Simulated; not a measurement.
# Calculated records

### How settings change the result for generalised stacking fault on (112) of a Nb-Li solid solution (54 atoms)

The cell holds 54 atoms: 30 Nb and 24 Li. Cell: a = 8.820 Å, b = 4.801 Å, c = 25.166 Å, α = 90.0°, β = 87.8°, γ = 90.0°. It derives from Nb and Li. bcc Nb (a = 3.3949 A), cell with z along [112], 3 x 1 x 3 periods; the third cell vector is tilted by 0.333 of 1/2<111> (its sense, twinning or antitwinning, isn't checked) and lengthened by 0.2 A, so the cell holds one fault; displaced by a Gaussian of 0.01 A; 24 of 54 Nb sites given to Li at random (lattice constant by Vegard's rule between Nb and Li). The structure's axis is c.

```yaml
method: Kohn-Sham DFT, PBE, PAW (set soft_2), plane waves (and 4 further levels or steps)
program: unnamed code
settings_of_one_run: cutoff 420 eV, 2×4×1 k-mesh, Fermi-Dirac occupations, smearing width 0.1 eV, threads 4, repeats 1×1×1
cost: 8 runs, 21 min in all on 4 threads of Arm Neoverse V1, shared host (the runs of this entry)
notes: At 54 atoms the run with support functions medium takes roughly 1.5 times the time of plane waves (whose run also made extra analyses, so the like-for-like ratio is larger), in 18 SCF cycles against 9. 143 levels are partly filled, by over 2 % (on the run’s k-points), as in a metal. The geometry was built by rule, was displaced at random and isn’t relaxed at this level: its force components are 0.52 eV/Å r.m.s. The host structure and its lattice constant were typed by rule, without a check against the phase diagram.
free_energy_per_atom: -2619.5099 eV/atom
density: 4.606 g/cm³
pressure: -10.3 GPa
r_m_s_force_component: 0.5183 eV/Å
wall_time_of_the_8_dft_runs: 21 min
```

No finished run tests a higher cutoff or a denser k-mesh on its own, so convergence there is open, and in a cell without a clear gap sampling can be the largest error. Of the numerical variants, support functions medium (0.20 %) and cutoff 300 eV (0.24 %) stay within 1 % of the reference. Among the changes of functional, dispersion, potentials or spin set against this reference that can be judged, functional BLYP moves the forces most, by 80 meV/Å r.m.s. (15 %). Left aside here: spin polarised (0.013 meV/Å).

[Logs are printed without paths, hosts, clocks, repeated set-up lines and the standing remarks that a program may print on its own settings, such as how far it seeks lower states.]

[Hosts, paths, dates, database ids (printed as entryN), source tags and the programs' standing remarks are cut or masked in the printed files.]
